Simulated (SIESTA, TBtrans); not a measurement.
**21 atomic layers of InP(001), P-terminated, between Au(100) leads (relaxed at zero bias, lead layers held): electron transport**

Aim: how much does the transmission of 21 atomic layers of InP(001), P-terminated, between Au(100) leads (relaxed at zero bias, lead layers held) hang on the level of theory, and what does each level cost? The current runs along the third cell vector; the first and last atoms are layers of the leads.

Main program and level: SIESTA 5.4.2 and TBtrans 5.4.2; PBE, numerical atomic orbitals (DZP), PseudoDojo norm-conserving files converted to PSML; other levels are named step by step, in the first sound run; inputs show where later runs differ.

## Step 1: The starting structure

The cell holds 47 atoms: 26 Au, 11 P and 10 In. Cell: a = 4.170 Å, b = 4.170 Å, c = 57.897 Å, α = 90.0°, β = 90.0°, γ = 90.0°. Regions: left electrode layer, 8 atoms (8 Au); scattering region, 31 atoms (10 Au, 11 P and 10 In); right electrode layer, 8 atoms (8 Au). The structure's axis is c.

## Step 2: Relaxing the channel

The cell was put together by a script, and a conductance hangs on how the channel binds, so the channel relaxes first, in a cell of fixed length. The input lists the atoms that are held; the electrode layers are among them, since they must match the electrode run.

Input file RELAX.fdf:

```
SystemLabel RELAX
NumberOfAtoms 47
NumberOfSpecies 3
%block ChemicalSpeciesLabel
  1 79 Au
  2 15 P
  3 49 In
%endblock ChemicalSpeciesLabel
LatticeConstant 1.0 Ang
%block LatticeVectors
  4.170000 0.000000 0.000000
  0.000000 4.170000 0.000000
  0.000000 0.000000 57.897189
%endblock LatticeVectors
AtomicCoordinatesFormat Ang
%block AtomicCoordinatesAndAtomicSpecies
  0.000000 0.000000 1.042500 1
  2.085000 2.085000 1.042500 1
  2.085000 0.000000 3.127500 1
  0.000000 2.085000 3.127500 1
  0.000000 0.000000 5.212500 1
  2.085000 2.085000 5.212500 1
  2.085000 0.000000 7.297500 1
  0.000000 2.085000 7.297500 1
  0.000000 0.000000 9.382500 1
  2.085000 2.085000 9.382500 1
  2.085000 0.000000 11.467500 1
  0.000000 2.085000 11.467500 1
  0.000000 0.000000 12.864953 2
  2.085000 0.000000 14.369067 3
  2.085000 2.085000 15.873181 2
  0.000000 2.085000 17.377295 3
  0.000000 0.000000 18.881410 2
  2.085000 0.000000 20.385524 3
  2.085000 2.085000 21.889638 2
  0.000000 2.085000 23.393752 3
  0.000000 0.000000 24.897866 2
  2.085000 0.000000 26.401980 3
  2.085000 2.085000 27.906094 2
  0.000000 2.085000 29.410208 3
  0.000000 0.000000 30.914323 2
  2.085000 0.000000 32.418437 3
  2.085000 2.085000 33.922551 2
  0.000000 2.085000 35.426665 3
  0.000000 0.000000 36.930779 2
  2.085000 0.000000 38.434893 3
  2.085000 2.085000 39.939007 2
  0.000000 2.085000 41.443121 3
  0.000000 0.000000 42.947236 2
  2.085000 0.000000 44.344689 1
  0.000000 2.085000 44.344689 1
  0.000000 0.000000 46.429689 1
  2.085000 2.085000 46.429689 1
  2.085000 0.000000 48.514689 1
  0.000000 2.085000 48.514689 1
  0.000000 0.000000 50.599689 1
  2.085000 2.085000 50.599689 1
  2.085000 0.000000 52.684689 1
  0.000000 2.085000 52.684689 1
  0.000000 0.000000 54.769689 1
  2.085000 2.085000 54.769689 1
  2.085000 0.000000 56.854689 1
  0.000000 2.085000 56.854689 1
%endblock AtomicCoordinatesAndAtomicSpecies
XC.Functional GGA
XC.Authors PBE
PAO.BasisSize DZP
PAO.EnergyShift 0.01 Ry
PAO.SplitNorm 0.15
Mesh.Cutoff 200 Ry
ElectronicTemperature 1200 K
Spin non-polarized
MaxSCFIterations 100
SCF.MustConverge false
SCF.DM.Tolerance 0.001
SCF.H.Tolerance 0.01 eV
SCF.Mixer.Method Pulay
SCF.Mixer.Weight 0.1
SCF.Mixer.History 8
WriteMullikenPop 1
%block kgrid.MonkhorstPack
  3 0 0 0.0
  0 3 0 0.0
  0 0 1 0.0
%endblock kgrid.MonkhorstPack
MD.TypeOfRun Broyden
MD.Steps 14
MD.MaxForceTol 0.1 eV/Ang
MD.MaxDispl 0.15 Ang
Geometry.Must.Converge false
WriteForces true
WriteMDXmol true
%block Geometry.Constraints
  atom [1 -- 8]
  atom [40 -- 47]
%endblock Geometry.Constraints
```

Run with:

```console
$ OMP_NUM_THREADS=1 mpirun -n 4 siesta RELAX.fdf > relax.out
```

The program printed:

```text
[set-up: chosen lines alone; mixer, timer, moment and ruler lines and repeats of a warning are left out throughout]
                           *  WELCOME TO SIESTA  *
reinit: Reading from file RELAX.fdf
reinit: System Label: RELAX
Semicore shell(s) with  8 electrons included in the valence for Au
Semicore shell(s) with 10 electrons included in the valence for In
%block PAO.Basis                 # Define Basis set
# WARNING: This information might be incomplete!
Au                    5                    # Species label, number of l-shells
 n=5   0   1                         # n, l, Nzeta
   2.437
   1.000
 n=6   0   2                         # n, l, Nzeta
   6.130      4.444
   1.000      1.000
 n=5   1   1                         # n, l, Nzeta
   2.867
   1.000
 n=6   1   1                         # n, l, Nzeta
   6.130
   1.000
 n=5   2   2                         # n, l, Nzeta
   4.668      3.122
   1.000      1.000
P                     2                    # Species label, number of l-shells
 n=3   0   2                         # n, l, Nzeta
   4.859      3.414
   1.000      1.000
 n=3   1   2 P   1                   # n, l, Nzeta, Polarization, NzetaPol
   6.081      4.321
   1.000      1.000
In                    4                    # Species label, number of l-shells
 n=5   0   2                         # n, l, Nzeta
   6.130      4.466
   1.000      1.000
 n=5   1   2                         # n, l, Nzeta
   8.345      6.217
   1.000      1.000
 n=4   2   1                         # n, l, Nzeta
   3.597
   1.000
 n=5   2   1                         # n, l, Nzeta
   8.345
   1.000
%endblock PAO.Basis
siesta: System type = bulk
initatomlists: Number of atoms, orbitals, and projectors:     47   817  1028
redata: Spin configuration                          = none
redata: Mesh Cutoff                                 =   200.0000 Ry
redata: Max. number of SCF Iter                     =      100
Total number of electrons:   679.000000
siesta: k-grid: Number of k-points = 5
  [ 1 -- 8 ]
  [ 40 -- 47 ]
                        Begin Broyden opt. move =      0
Attempting to read DM from file... Failed...
InitMesh: MESH = 36 x 36 x 500 = 648000
InitMesh: Mesh cutoff (required, used) =   200.000   205.985 Ry
[...]
iscf     Eharris(eV)        E_KS(eV)     FreeEng(eV)     dDmax    Ef(eV) dHmax(eV)
   scf:    1   -72448.733141  -107460.547603  -107462.255788  1.655229 -0.552158**********
   scf:    2  4901494.441741  1449127.246637  1449126.860345 54.450781-47.139072**********
   scf:    3   -53839.525256     9254.873673     9253.735699 55.718528 -1.155721**********
   scf:    4   -97899.016575   -83088.003083   -83088.703044 16.707057 -1.962436**********
   scf:    5  -133601.871446  -124202.566708  -124203.330903  8.021980 -2.546741200.645329
   scf:    6  -125064.705776  -124912.302351  -124912.936610  0.419796 -2.374851 39.435149
   scf:    7  -124840.832406  -124899.466344  -124900.071524  0.120299 -2.356563 46.913473
   scf:    8  -124939.222734  -124942.710436  -124943.275631  0.271931 -2.260020 12.882222
   scf:    9  -124958.132667  -124955.246263  -124955.775557  0.241967 -2.407482 12.020945
   scf:   10  -124945.082977  -124954.197994  -124954.726138  0.106279 -2.418572 13.354991
   scf:   11  -124963.010477  -124961.937539  -124962.452782  0.202884 -2.449410  8.387073
   scf:   12  -124963.097893  -124962.862806  -124963.367836  0.031617 -2.497741  2.339707
[... 111 or more further cycles, with the geometry moves between them ...]
   scf:    5  -124963.681586  -124963.810517  -124964.293776  0.079978 -2.723880  3.620306
   scf:    6  -124963.434538  -124963.732649  -124964.214714  0.016446 -2.716964  5.203377
   scf:    7  -124963.910704  -124963.834875  -124964.317389  0.009135 -2.708255  4.242216
   scf:    8  -124964.000904  -124963.923052  -124964.404899  0.003361 -2.700231  3.329092
   scf:    9  -124963.930078  -124963.926575  -124964.408375  0.000112 -2.699754  3.290972
   scf:   10  -124964.113595  -124964.040131  -124964.520855  0.005555 -2.680288  1.542666
   scf:   11  -124964.075896  -124964.072279  -124964.552319  0.004032 -2.662672  0.078793
   scf:   12  -124964.072533  -124964.072446  -124964.552409  0.000500 -2.661093  0.019262
   scf:   13  -124964.072524  -124964.072489  -124964.552425  0.000212 -2.661104  0.012651
   scf:   14  -124964.072410  -124964.072453  -124964.552422  0.000106 -2.661152  0.022168
   scf:   15  -124964.072496  -124964.072476  -124964.552427  0.000211 -2.661053  0.021005
   scf:   16  -124964.072485  -124964.072483  -124964.552437  0.000128 -2.661028  0.005909
SCF Convergence by DM+H criterion
max |DM_out - DM_in|         :     0.0001279477
max |H_out - H_in|      (eV) :     0.0059088621
SCF cycle converged after 16 iterations
[...]
siesta: E_KS(eV) =          -124964.0725
[...]
Max    0.061059    constrained
[...]
outcoor: Relaxed atomic coordinates (Ang):
[...]
siesta: Final energy (eV):
siesta:  Band Struct. =  -19330.332330
siesta:       Kinetic =   42167.615632
siesta:       Hartree =  816640.630683
siesta:         Edftu =       0.000000
siesta:       Eso     =       0.000000
siesta:    Ext. field =       0.000000
siesta:         Exch. =  -23018.071515
siesta:         Corr. =   -1465.782147
siesta:     Bulk bias =       0.000000
siesta:   Exch.-corr. =  -24483.853661
siesta:  Ion-electron =-1677746.767080
siesta:       Ion-ion =  718458.301944
siesta:       Ekinion =       0.000000
siesta: D3 dispersion =       0.000000
siesta:         Total = -124964.072483
siesta:         Fermi =      -2.661028
[...]
WARNING: BASIS_ENTHALPY and BASIS_HARRIS_ENTHALPY files are deprecated. They will be removed in future releases.
[...]
Job completed
Job completed
```

The job ended after 12 min (4 MPI ranks of Arm Neoverse V1, shared host; peak memory 1.2 GiB).

Step by step:

| step | energy less that of the first step (eV) |
| --- | --- |
| 1 | 0.0000 |
| 2 | -0.1060 |
| 3 | -0.3164 |
| 4 | -0.3435 |
| 5 | -0.4359 |
| 6 | -0.4159 |
| 7 | -0.4846 |
| 8 | -0.4812 |

The atoms that moved most (Å):

| atom | dx | dy | dz | length |
| --- | --- | --- | --- | --- |
| Au35 | 0.000 | 0.000 | 0.267 | 0.267 |
| Au11 | 0.000 | 0.000 | -0.258 | 0.258 |
| Au37 | 0.000 | 0.000 | 0.118 | 0.118 |
| Au12 | 0.000 | 0.000 | 0.117 | 0.117 |
| Au34 | 0.000 | 0.000 | -0.111 | 0.111 |
| Au36 | 0.000 | 0.000 | 0.110 | 0.110 |
| Au10 | 0.000 | 0.000 | -0.094 | 0.094 |
| In14 | 0.000 | 0.000 | 0.094 | 0.094 |

This step gave:

| Property | Result |
| --- | --- |
| free energy | -124964.5524 eV |
| Fermi energy | -2.661 eV |
| orbitals | 817 |
| largest force component on a free atom | 0.06106 eV/Å |
| geometry steps | 9 |

The path lists 8 of the run's 9 geometries; the energy of the last one is missing from the table. From the first geometry to the last the energy changes by -0.491 eV.

## Step 3: The electrode

This step: PBE, numerical atomic orbitals (DZP), PseudoDojo norm-conserving files converted to PSML; periodic bulk run (SIESTA 5.4.2).

System of this step: principal layer of the lead. The cell holds 8 atoms: 8 Au. Cell: a = 4.170 Å, b = 4.170 Å, c = 8.340 Å, α = 90.0°, β = 90.0°, γ = 90.0°. The structure's axis is c.

The half-infinite leads enter through self-energies, which come from the Hamiltonian of one bulk principal layer. This run also gives the lead's Fermi level, to which the junction is matched.

Input file ELEC.fdf:

```
SystemLabel ELEC
NumberOfAtoms 8
NumberOfSpecies 3
%block ChemicalSpeciesLabel
  1 79 Au
  2 15 P
  3 49 In
%endblock ChemicalSpeciesLabel
LatticeConstant 1.0 Ang
%block LatticeVectors
  4.170000 0.000000 0.000000
  0.000000 4.170000 0.000000
  0.000000 0.000000 8.340000
%endblock LatticeVectors
AtomicCoordinatesFormat Ang
%block AtomicCoordinatesAndAtomicSpecies
  0.000000 0.000000 1.042500 1
  2.085000 2.085000 1.042500 1
  2.085000 0.000000 3.127500 1
  0.000000 2.085000 3.127500 1
  0.000000 0.000000 5.212500 1
  2.085000 2.085000 5.212500 1
  2.085000 0.000000 7.297500 1
  0.000000 2.085000 7.297500 1
%endblock AtomicCoordinatesAndAtomicSpecies
XC.Functional GGA
XC.Authors PBE
PAO.BasisSize DZP
PAO.EnergyShift 0.01 Ry
PAO.SplitNorm 0.15
Mesh.Cutoff 300 Ry
ElectronicTemperature 300 K
Spin non-polarized
MaxSCFIterations 200
SCF.MustConverge true
SCF.DM.Tolerance 0.0001
SCF.H.Tolerance 0.001 eV
SCF.Mixer.Method Pulay
SCF.Mixer.Weight 0.05
SCF.Mixer.History 10
WriteMullikenPop 1
%block kgrid.MonkhorstPack
  6 0 0 0.0
  0 6 0 0.0
  0 0 12 0.0
%endblock kgrid.MonkhorstPack
Diag.ParallelOverK true
TS.HS.Save true
TS.DE.Save true
```

Run with:

```console
$ OMP_NUM_THREADS=1 mpirun -n 4 siesta ELEC.fdf > periodic.lead.out
```

The program printed:

```text
[set-up: chosen lines alone; mixer, timer, moment and ruler lines and repeats of a warning are left out throughout]
                           *  WELCOME TO SIESTA  *
reinit: Reading from file ELEC.fdf
reinit: System Label: ELEC
Semicore shell(s) with  8 electrons included in the valence for Au
Semicore shell(s) with 10 electrons included in the valence for In
%block PAO.Basis                 # Define Basis set
# WARNING: This information might be incomplete!
Au                    5                    # Species label, number of l-shells
 n=5   0   1                         # n, l, Nzeta
   2.437
   1.000
 n=6   0   2                         # n, l, Nzeta
   6.130      4.444
   1.000      1.000
 n=5   1   1                         # n, l, Nzeta
   2.867
   1.000
 n=6   1   1                         # n, l, Nzeta
   6.130
   1.000
 n=5   2   2                         # n, l, Nzeta
   4.668      3.122
   1.000      1.000
P                     2                    # Species label, number of l-shells
 n=3   0   2                         # n, l, Nzeta
   4.859      3.414
   1.000      1.000
 n=3   1   2 P   1                   # n, l, Nzeta, Polarization, NzetaPol
   6.081      4.321
   1.000      1.000
In                    4                    # Species label, number of l-shells
 n=5   0   2                         # n, l, Nzeta
   6.130      4.466
   1.000      1.000
 n=5   1   2                         # n, l, Nzeta
   8.345      6.217
   1.000      1.000
 n=4   2   1                         # n, l, Nzeta
   3.597
   1.000
 n=5   2   1                         # n, l, Nzeta
   8.345
   1.000
%endblock PAO.Basis
siesta: System type = bulk
initatomlists: Number of atoms, orbitals, and projectors:      8   152   200
redata: Spin configuration                          = none
redata: Mesh Cutoff                                 =   300.0000 Ry
redata: Max. number of SCF Iter                     =      200
Total number of electrons:   152.000000
siesta: k-grid: Number of k-points = 240
Attempting to read DM from file... Failed...
InitMesh: MESH = 48 x 48 x 90 = 207360
InitMesh: Mesh cutoff (required, used) =   300.000   321.851 Ry
[...]
iscf     Eharris(eV)        E_KS(eV)     FreeEng(eV)     dDmax    Ef(eV) dHmax(eV)
   scf:    1   -32185.910798   -32225.055074   -32225.065596  1.796731  0.693016 11.990292
   scf:    2   -32236.641173   -32230.953244   -32230.963551  0.103014  0.419524 10.613905
   scf:    3   -32260.927681   -32251.847213   -32251.854933  0.662901 -1.443272  0.136670
   scf:    4   -32251.781225   -32251.820534   -32251.828362  0.018868 -1.514937  0.263518
   scf:    5   -32251.868657   -32251.850413   -32251.858054  0.016492 -1.559256  0.049754
   scf:    6   -32251.846700   -32251.849534   -32251.857133  0.007368 -1.545263  0.079564
   scf:    7   -32251.851424   -32251.850924   -32251.858540  0.005021 -1.556453  0.006072
mix: Pulay -- inversion failed, > SVD [rank/size] 4 / 6
   scf:    8   -32251.850933   -32251.850933   -32251.858547  0.000454 -1.555685  0.001430
   scf:    9   -32251.850932   -32251.850932   -32251.858547  0.000003 -1.555665  0.001424
   scf:   10   -32251.850932   -32251.850932   -32251.858547  0.000007 -1.555657  0.001343
   scf:   11   -32251.850932   -32251.850932   -32251.858547  0.000006 -1.555649  0.001265
   scf:   12   -32251.850932   -32251.850932   -32251.858548  0.000097 -1.555519  0.000104
SCF Convergence by DM+H criterion
max |DM_out - DM_in|         :     0.0000974670
max |H_out - H_in|      (eV) :     0.0001039715
SCF cycle converged after 12 iterations
[...]
siesta: E_KS(eV) =           -32251.8509
[...]
Max    0.027535    constrained
[...]
siesta: Final energy (eV):
siesta:  Band Struct. =   -5007.516818
siesta:       Kinetic =    9241.665178
siesta:       Hartree =    5919.500859
siesta:         Edftu =       0.000000
siesta:       Eso     =       0.000000
siesta:    Ext. field =       0.000000
siesta:         Exch. =   -5336.336898
siesta:         Corr. =    -329.981047
siesta:     Bulk bias =       0.000000
siesta:   Exch.-corr. =   -5666.317945
siesta:  Ion-electron =  -22022.385210
siesta:       Ion-ion =  -19724.313815
siesta:       Ekinion =       0.000000
siesta: D3 dispersion =       0.000000
siesta:         Total =  -32251.850932
siesta:         Fermi =      -1.555519
[...]
WARNING: BASIS_ENTHALPY and BASIS_HARRIS_ENTHALPY files are deprecated. They will be removed in future releases.
[...]
Mulliken Atomic Populations:
Atom #   charge [q] valence [e]  Species
     1     0.000000   19.000000  Au
     2     0.000000   19.000000  Au
     3    -0.000000   19.000000  Au
     4     0.000000   19.000000  Au
     5    -0.000000   19.000000  Au
     6     0.000000   19.000000  Au
     7    -0.000000   19.000000  Au
     8    -0.000000   19.000000  Au
--------------------
 Total    -0.000000
[...]
Job completed
Job completed
```

The job ended after 20 s (4 MPI ranks; peak memory 0.79 GiB).

Numbers from this step:

```yaml
free_energy: -32251.8585 eV
fermi_energy: -1.556 eV
orbitals: 152
largest_coupling_past_the_next_principal_layer: 0 eV
```

SIESTA lists orbital radii in bohr. The longest on the lead's atoms, 6.13 bohr, is 3.24 Å, so two such orbitals overlap up to 6.49 Å; the nearest atoms of layers two apart are 10.63 Å apart. The projectors of the pseudopotentials let the Hamiltonian reach a little farther than the overlap.

The open system couples each principal layer to its neighbours alone. The stored Hamiltonian has no element past the next layer.

[end of part 1 of 3]

[Logs are printed without paths, hosts, clocks, repeated set-up lines and the standing remarks that a program may print on its own settings, such as how far it seeks lower states.]

[Hosts, paths, dates, database ids (printed as entryN), source tags and the programs' standing remarks are cut or masked in the printed files.]

[The hand estimate by Mott's formula is printed only where it lies within 25 % of the full integral.]
